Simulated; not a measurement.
# Cs on Ir(110): change of the work function

How does Cs on the hollow site change the work function of Ir(110) as the layer fills?

Main program and level: unnamed code; plane-wave DFT, PBE, built-in PAW, in the first sound run; inputs show where later runs differ.

This is a report of a sequence of runs, with most program output left out.

### 1. Starting point

The cell holds 5 atoms: 5 Ir. Its edges and angles: a = 3.840 Å, b = 2.715 Å, c = 23.431 Å, α = 90.0°, β = 90.0°, γ = 90.0°. Vacuum lies along c.

### 2. The clean slab

The bare slab comes first, as the zero from which every change is counted. The two lowest layers are held at bulk places and the upper ones relax. The dipole correction removes the false field that a one-sided slab makes across the periodic vacuum, so each face gets a flat vacuum level of its own.

input.yaml reads:

```yaml
crystal:
  lattice:
    - [3.84, 0.0, 0.0]
    - [0.0, 2.7152900398, 0.0]
    - [0.0, 0.0, 23.4305800795]
  atoms:
    - { symbol: Ir, position: [0.0, 0.0, 0.3841134095] }
    - { symbol: Ir, position: [0.5, 0.5, 0.4420567047] }
    - { symbol: Ir, position: [0.0, 0.0, 0.5] }
    - { symbol: Ir, position: [0.5, 0.5, 0.5579432953] }
    - { symbol: Ir, position: [0.0, 0.0, 0.6158865905] }
kpoints:
  mp_grid: { grid: [8, 11, 1] }
hamiltonian:
  xc: pbe
scf:
  occupations: { method: fermi_dirac, width: 0.1 }
  convergence: { dr2_threshold: 1.0e-08 }
efield:
  axis: 3
  dipole_correction: true
  ramp_position: 0.97
  ramp_width: 0.06
relax:
  f_tol: 0.02
  max_steps: 60
  constraints: [{ sites: [0, 1] }]
output:
  write_potential: true
  write_density: true
  volumetric_format: npy
```

Command:

```console
$ dft run input.yaml --threads 4 --pin off --max-ram 12288MiB --backend cpu --events-out ev --progress --plain --runs-dir out
```

It took 39 s on 4 threads of Arm Neoverse V2, shared host; peak memory 0.68 GiB; 2.5 min of CPU time.

The steps of the relaxation:

```
step  energy less that of the first step (eV)  largest force component (eV/Å)
   1                                   0.0000                          1.4429
   2                                  -0.0725                          1.3983
   3                                  -0.1391                          0.3506
   4                                  -0.1433                          0.0664
   5                                  -0.1435                          0.0291
   6                                  -0.1437                          0.0011
```

Forces are held to the 4 operations that the run works with; a distortion that breaks them can't arise in this run.

The atoms that moved most (Å):

```
atom     dx     dy      dz  length
 Ir5  0.000  0.000  -0.123   0.123
 Ir4  0.000  0.000   0.089   0.089
 Ir3  0.000  0.000  -0.057   0.057
```

Final coordinates:

```xyz
5
Lattice="3.8400 0.0000 0.0000 0.0000 2.7153 0.0000 0.0000 0.0000 23.4306" Properties=species:S:1:pos:R:3
Ir    0.0000    0.0000    9.0000
Ir    1.9200    1.3576   10.3576
Ir    0.0000    0.0000   11.6581
Ir    1.9200    1.3576   13.1624
Ir    0.0000    0.0000   14.3076
```

This step gave:

* energy at zero smearing: -59672.6845 eV
* work function, upper face: 4.928 eV
* work function, lower face: 4.856 eV
* dipole along the normal: -0.004138 e·Å
* step between the vacuum levels: 0.07181 eV

Running mean over 1.358 Å of the planar mean; the ramp of the sawtooth is left out. Electron's electrostatic potential energy less the Fermi level against z:

```
z (Å)  electron's electrostatic potential energy less the Fermi level (eV)
  3.0                                                                 4.86
  3.5                                                                 4.86
  4.0                                                                 4.86
  4.5                                                                 4.86
  5.0                                                                 4.85
  5.5                                                                 4.85
  6.0                                                                 4.83
  6.5                                                                 4.76
  7.0                                                                 4.49
  7.5                                                                 3.40
  8.0                                                               -0.418
  8.5                                                                -6.54
  9.0                                                                -11.1
  9.5                                                                -12.7
 10.0                                                                -13.3
 10.5                                                                -13.9
 11.0                                                                -14.1
 11.5                                                                -13.6
 12.0                                                                -12.2
 12.5                                                                -11.9
 13.0                                                                -13.4
 13.5                                                                -15.4
 14.0                                                                -14.9
 14.5                                                                -10.9
 15.0                                                                -4.36
 15.5                                                                 1.48
 16.0                                                                 4.07
 16.5                                                                 4.70
 17.0                                                                 4.87
 17.5                                                                 4.91
 18.0                                                                 4.92
 18.5                                                                 4.93
 19.0                                                                 4.93
 19.5                                                                 4.93
 20.0                                                                 4.93
 20.5                                                                 4.93
```

The relaxation took 6 steps and lowered the energy by 0.14 eV; the largest force on the free atoms ends at 0.0011 eV/Å.

The work function of the upper face is 4.93 eV.

### 3. Adsorbate added, coverage 0.25 ML

System of this step: Cs/Ir(110). The cell holds 21 atoms: 20 Ir and 1 Cs. Cell: a = 7.680 Å, b = 5.431 Å, c = 26.596 Å, α = 90.0°, β = 90.0°, γ = 90.0°. Vacuum lies along c.

The clean slab as it ended is repeated in the plane and the adsorbate is set on one face; the cell's size fixes the coverage, and the k-mesh shrinks with it to keep the sampling density about even. Adsorbate and upper layers relax, since the dipole depends on the height.

input.yaml reads:

```yaml
crystal:
  lattice:
    - [7.68, 0.0, 0.0]
    - [0.0, 5.4305800796, 0.0]
    - [0.0, 0.0, 26.5957580096]
  atoms:
    - { symbol: Ir, position: [0.0, 0.0, 0.3383998304] }
    - { symbol: Ir, position: [0.25, 0.25, 0.3894472575] }
    - { symbol: Ir, position: [0.0, 0.0, 0.4383435364] }
    - { symbol: Ir, position: [0.25, 0.25, 0.4949041268] }
    - { symbol: Ir, position: [0.0, 0.0, 0.5379642145] }
    - { symbol: Ir, position: [0.0, 0.5, 0.3383998304] }
    - { symbol: Ir, position: [0.25, 0.75, 0.3894472575] }
    - { symbol: Ir, position: [0.0, 0.5, 0.4383435364] }
    - { symbol: Ir, position: [0.25, 0.75, 0.4949041268] }
    - { symbol: Ir, position: [0.0, 0.5, 0.5379642145] }
    - { symbol: Ir, position: [0.5, 0.0, 0.3383998304] }
    - { symbol: Ir, position: [0.75, 0.25, 0.3894472575] }
    - { symbol: Ir, position: [0.5, 0.0, 0.4383435364] }
    - { symbol: Ir, position: [0.75, 0.25, 0.4949041268] }
    - { symbol: Ir, position: [0.5, 0.0, 0.5379642145] }
    - { symbol: Ir, position: [0.5, 0.5, 0.3383998304] }
    - { symbol: Ir, position: [0.75, 0.75, 0.3894472575] }
    - { symbol: Ir, position: [0.5, 0.5, 0.4383435364] }
    - { symbol: Ir, position: [0.75, 0.75, 0.4949041268] }
    - { symbol: Ir, position: [0.5, 0.5, 0.5379642145] }
    - { symbol: Cs, position: [0.25, 0.25, 0.6616001696] }
kpoints:
  mp_grid: { grid: [4, 6, 1] }
hamiltonian:
  xc: pbe
scf:
  occupations: { method: fermi_dirac, width: 0.1 }
  convergence: { dr2_threshold: 1.0e-08 }
efield:
  axis: 3
  dipole_correction: true
  ramp_position: 0.97
  ramp_width: 0.06
relax:
  f_tol: 0.02
  max_steps: 60
  constraints: [{ sites: [0, 1, 5, 6, 10, 11, 15, 16] }]
output:
  bader: true
  dos: { projected: true, e_range: [-8, 4] }
  write_potential: true
  write_density: true
  volumetric_format: npy
  elf: true
```

Elapsed: 9.5 min, on 4 threads; peak memory 5.7 GiB.

Step by step:

```
step  energy less that of the first step (eV)  largest force component (eV/Å)
   1                                   0.0000                          0.7599
   2                                  -0.1012                          0.6762
   3                                  -0.2172                          0.4508
   4                                  -0.2780                          0.1077
   5                                  -0.2848                          0.0377
   6                                  -0.2853                          0.0115
```

Forces are held to the 4 operations that the run works with; a distortion that breaks them can't arise in this run.

The atoms that moved most (Å):

```
atom      dx      dy      dz  length
Cs21   0.000   0.000  -0.553   0.553
 Ir9   0.000   0.000   0.078   0.078
 Ir4   0.000   0.000   0.043   0.043
Ir19   0.000   0.000  -0.037   0.037
Ir10  -0.029   0.006   0.018   0.034
 Ir5  -0.029  -0.006   0.018   0.034
Ir20   0.029   0.006   0.018   0.034
Ir15   0.029  -0.006   0.018   0.034
```

Final coordinates:

```xyz
21
Lattice="7.6800 0.0000 0.0000 0.0000 5.4306 0.0000 0.0000 0.0000 26.5958" Properties=species:S:1:pos:R:3
Ir    0.0000    0.0000    9.0000
Ir    1.9200    1.3576   10.3576
Ir    0.0098    0.0007   11.6472
Ir    1.9200    1.3576   13.2052
Ir   -0.0288   -0.0058   14.3255
Ir    0.0000    2.7153    9.0000
Ir    1.9200    4.0729   10.3576
Ir    0.0098    2.7146   11.6472
Ir    1.9200    4.0729   13.2400
Ir   -0.0288    2.7211   14.3255
Ir    3.8400    0.0000    9.0000
Ir    5.7600    1.3576   10.3576
Ir    3.8302    0.0007   11.6472
Ir    5.7600    1.3576   13.1515
Ir    3.8688   -0.0058   14.3255
Ir    3.8400    2.7153    9.0000
Ir    5.7600    4.0729   10.3576
Ir    3.8302    2.7146   11.6472
Ir    5.7600    4.0729   13.1258
Ir    3.8688    2.7211   14.3255
Cs    1.9200    1.3576   17.0432
```

Numbers from this step:

```yaml
energy_at_zero_smearing: -244363.2222 eV
work_function_upper_face: 1.805 eV
work_function_lower_face: 4.932 eV
dipole_along_the_normal: 0.7207 e·Å
step_between_the_vacuum_levels: -3.127 eV
```

Running mean over 1.358 Å of the planar mean; the ramp of the sawtooth is left out. The electron's electrostatic potential energy less the Fermi level by z:

```
z (Å)  electron's electrostatic potential energy less the Fermi level (eV)
  3.5                                                                 4.93
  4.0                                                                 4.93
  4.5                                                                 4.93
  5.0                                                                 4.93
  5.5                                                                 4.92
  6.0                                                                 4.90
  6.5                                                                 4.83
  7.0                                                                 4.54
  7.5                                                                 3.45
  8.0                                                               -0.382
  8.5                                                                -6.53
  9.0                                                                -11.2
  9.5                                                                -12.7
 10.0                                                                -13.3
 10.5                                                                -14.0
 11.0                                                                -14.2
 11.5                                                                -13.6
 12.0                                                                -12.0
 12.5                                                                -11.5
 13.0                                                                -13.1
 13.5                                                                -15.3
 14.0                                                                -15.0
 14.5                                                                -11.1
 15.0                                                                -4.77
 15.5                                                                0.566
 16.0                                                                 1.89
 16.5                                                                0.902
 17.0                                                              -0.0834
 17.5                                                              -0.0654
 18.0                                                                0.627
 18.5                                                                 1.36
 19.0                                                                 1.68
 19.5                                                                 1.76
 20.0                                                                 1.79
 20.5                                                                 1.80
 21.0                                                                 1.80
 21.5                                                                 1.80
 22.0                                                                 1.80
 22.5                                                                 1.81
 23.0                                                                 1.81
```

The density of states has structure finer than the step of the table below, so its rows give means over 0.5 eV, whole bins alone (the curve runs from -8 to 1.98 eV). Peaks (eV: height): -4.72: 36.4, -3.40: 37.7, -3.07: 42.3, -2.95: 44.2, -2.86: 41.4, -0.06: 42.0, 0.51: 37.9.

Table of density of states by energy, zero at the Fermi level; means over each step:

energy (eV), density of states (states/eV a cell) and a bar from the least value:
```
     -7.5        7.3 
     -7.0       15.1 #########
     -6.5       17.3 ############
     -6.0       21.9 #################
     -5.5       20.3 ###############
     -5.0       20.0 ###############
     -4.5       27.1 #######################
     -4.0       22.6 ##################
     -3.5       29.8 ##########################
     -3.0       32.9 ##############################
     -2.5       23.5 ###################
     -2.0       24.7 ####################
     -1.5       26.1 ######################
     -1.0       24.8 #####################
     -0.5       24.5 ####################
      0.0       30.7 ###########################
      0.5       28.1 ########################
      1.0       24.0 ####################
      1.5       11.4 #####
```

Projected DOS per atom over height of the atomic layer and energy from the Fermi level. Layers: Ir4 Ir4 Ir4 Ir4 Ir4 Cs from below.

Values in states/eV, 22 rows by 6 columns, each cell a mean:
```
0.25 0.33 0.24 0.38 0.30 0.63
0.49 0.67 0.64 0.79 0.66 0.95
1.26 1.27 1.44 1.18 1.16 0.26
1.71 1.22 1.20 1.06 1.50 0.17
1.83 1.37 1.11 1.36 1.80 0.36
1.56 1.09 0.79 1.04 1.38 0.12
1.62 1.02 1.16 1.01 1.08 0.11
1.79 1.05 1.19 1.07 1.41 0.15
1.93 0.80 1.05 0.88 1.79 0.07
1.27 0.70 0.61 0.83 1.37 0.05
1.82 1.27 1.13 1.48 1.58 0.05
1.84 1.57 1.82 1.31 1.62 0.04
1.20 1.20 1.17 1.24 1.28 0.02
1.10 1.30 0.93 1.23 1.24 0.02
1.27 1.68 1.12 1.51 1.34 0.03
0.60 0.96 0.78 1.08 1.11 0.03
0.68 1.22 1.02 1.28 0.86 0.03
0.60 1.31 1.43 1.30 0.74 0.02
0.40 1.06 1.57 1.12 0.63 0.02
0.30 0.94 1.29 0.86 0.36 0.01
0.21 0.57 0.66 0.57 0.27 0.03
0.13 0.31 0.32 0.33 0.17 0.04
```
Columns: height of the atomic layer (Å) from 9 to 17.0 (not evenly spaced); rows upwards: energy from the Fermi level (eV) from -7.96 to 1.95.

Electrostatic potential energy in the ca plane at fractional y = 0.250, with atoms of Ir and Cs within 0.2 Å of it. With pseudopotentials it is smooth inside the atoms' cores, unlike the true potential.

Ten even steps from '0' (-55 eV) to '9' (9 eV), each cell a mean:
```
99998999999899999999999999999999999999999999
99999998899999989999999999999999999999999999
99999875678998656899999999999999999999999999
99999720147985201589999999999999999999999999
99998500016883000389999999999999999999999999
99998500016883000389999999999999999999999999
99999720147985201589999999999999999999999999
99999876678998766899999999999999999999999999
99999998899999989999999999999999999999999999
99998999999899999999999999999999999999999999
99988999998899999989999999999999999999999999
99999999999999999999999999899999999999999999
99999987889999878899999987778999999999999999
99999853368997423689999865557899999999999999
99999610027985000379998655555899999999999999
99998500016884000279998655555799999999999999
99999610027985100379998655555899999999999999
99999853368997433689999865557899999999999999
99999987889999878899999987778999999999999999
99999999999999999999999999899999999999999999
99988999998899999989999999999999999999999999
```
Columns run along c (16.0 Å, from fractional 0.29 to 0.89 of the cell; values clipped at the 3rd and 97th percentile), rows up along a (7.7 Å). Atoms in or near the plane, at fractional coordinates: Ir at (0.39, 0.25), Ir at (0.50, 0.25), Ir at (0.39, 0.75), Ir at (0.49, 0.75), Cs at (0.64, 0.25).

ELF in the ca plane at fractional y = 0.250, with atoms of Ir and Cs within 0.2 Å of it. It is the smooth field of the valence electrons, not physical close to the nuclei.

Values, 11 rows by 16 columns, each cell a mean:
```
0.35 0.35 0.23 0.27 0.31 0.22 0.32 0.37 0.23 0.03 0.01 0.01 0.00 0.00 0.00 0.00
0.20 0.31 0.43 0.35 0.28 0.46 0.34 0.27 0.13 0.03 0.00 0.00 0.00 0.00 0.00 0.00
0.10 0.28 0.56 0.53 0.36 0.57 0.46 0.20 0.05 0.01 0.00 0.00 0.00 0.00 0.00 0.00
0.17 0.30 0.49 0.39 0.29 0.54 0.36 0.25 0.10 0.03 0.00 0.00 0.00 0.00 0.00 0.00
0.32 0.34 0.25 0.28 0.30 0.23 0.33 0.35 0.22 0.03 0.01 0.00 0.00 0.00 0.00 0.00
0.38 0.36 0.20 0.26 0.32 0.18 0.31 0.40 0.19 0.17 0.17 0.03 0.01 0.00 0.00 0.00
0.28 0.33 0.29 0.29 0.29 0.28 0.33 0.30 0.29 0.79 0.66 0.15 0.01 0.01 0.00 0.00
0.13 0.29 0.55 0.46 0.30 0.58 0.42 0.19 0.62 0.49 0.82 0.29 0.02 0.01 0.00 0.00
0.12 0.29 0.56 0.50 0.32 0.58 0.46 0.18 0.65 0.33 0.81 0.31 0.02 0.01 0.00 0.00
0.25 0.33 0.34 0.31 0.28 0.34 0.33 0.27 0.37 0.84 0.73 0.18 0.01 0.01 0.00 0.00
0.37 0.35 0.21 0.27 0.32 0.19 0.31 0.39 0.17 0.30 0.27 0.05 0.01 0.00 0.00 0.00
```
Columns run along c (16.0 Å, from fractional 0.29 to 0.89 of the cell), rows up along a (7.7 Å). Atoms in or near the plane, at fractional coordinates: Ir at (0.39, 0.25), Ir at (0.50, 0.25), Ir at (0.39, 0.75), Ir at (0.49, 0.75), Cs at (0.64, 0.25).

Valence density in the ca plane at fractional y = 0.250, with atoms of Ir and Cs within 0.2 Å of it. It is the smooth field of the valence electrons, not physical close to the nuclei.

Ten steps, logarithmic in the rise over the least value, from '0' (0.0 e/Å³) to '9' (8.9 e/Å³), each cell a mean:
```
12333322233332222333321000000000000000000000
11233333333333333333211000000000000000000000
01123356543334565432110000000000000000000000
00123578874335888632100000000000000000000000
00113699985347999742100000000000000000000000
00113699985347999742100000000000000000000000
00123478864335888632100000000000000000000000
01123345543333555432110000000000000000000000
11233333333333333333211000000000000000000000
12333322233332222333321000000000000000000000
12333322233332222333321000000000000000000000
11233332333332223333221112211000000000000000
01223334433333344332211234432100000000000000
01123467753334677532111345554210000000000000
00113589975336899742112454455310000000000000
00113699985347999852112453145310000000000000
00113589975336899742112455455310000000000000
01123467753334677532111345554210000000000000
01223334433333344332211234432100000000000000
12233332233332223333221111211000000000000000
12333322233332222333321000000000000000000000
```
Columns run along c (16.0 Å, from fractional 0.29 to 0.89 of the cell), rows up along a (7.7 Å). Atoms in or near the plane, at fractional coordinates: Ir at (0.39, 0.25), Ir at (0.50, 0.25), Ir at (0.39, 0.75), Ir at (0.49, 0.75), Cs at (0.64, 0.25).

The relaxation took 6 steps and lowered the energy by 0.29 eV; the largest force on the free atoms ends at 0.011 eV/Å.

By hand: a sheet of dipoles makes a step −p/(ε₀A) in the electron's potential. With e/ε₀ = 180.95 V·Å, p = 0.7207 e·Å and A = 41.71 Å², that is −180.95 × (0.7207) / 41.71 = -3.127 eV, and the two vacuum levels of the run differ by -3.127 eV.

The covered face has 1.81 eV, -3.12 eV against the clean one; the bare back face has moved by +0.08 eV, a measure of how thin the slab is.

(Continued in part 2 of 3.)

[Logs are printed without paths, hosts, clocks, repeated set-up lines and the standing remarks that a program may print on its own settings, such as how far it seeks lower states.]

[Hosts, paths, dates, database ids (printed as entryN), source tags and the programs' standing remarks are cut or masked in the printed files.]

[Maps of the electrostatic potential energy from the program leave out the sawtooth potential of an applied field or a dipole correction, so their vacuum need not be flat; planar profiles and work functions include it.]
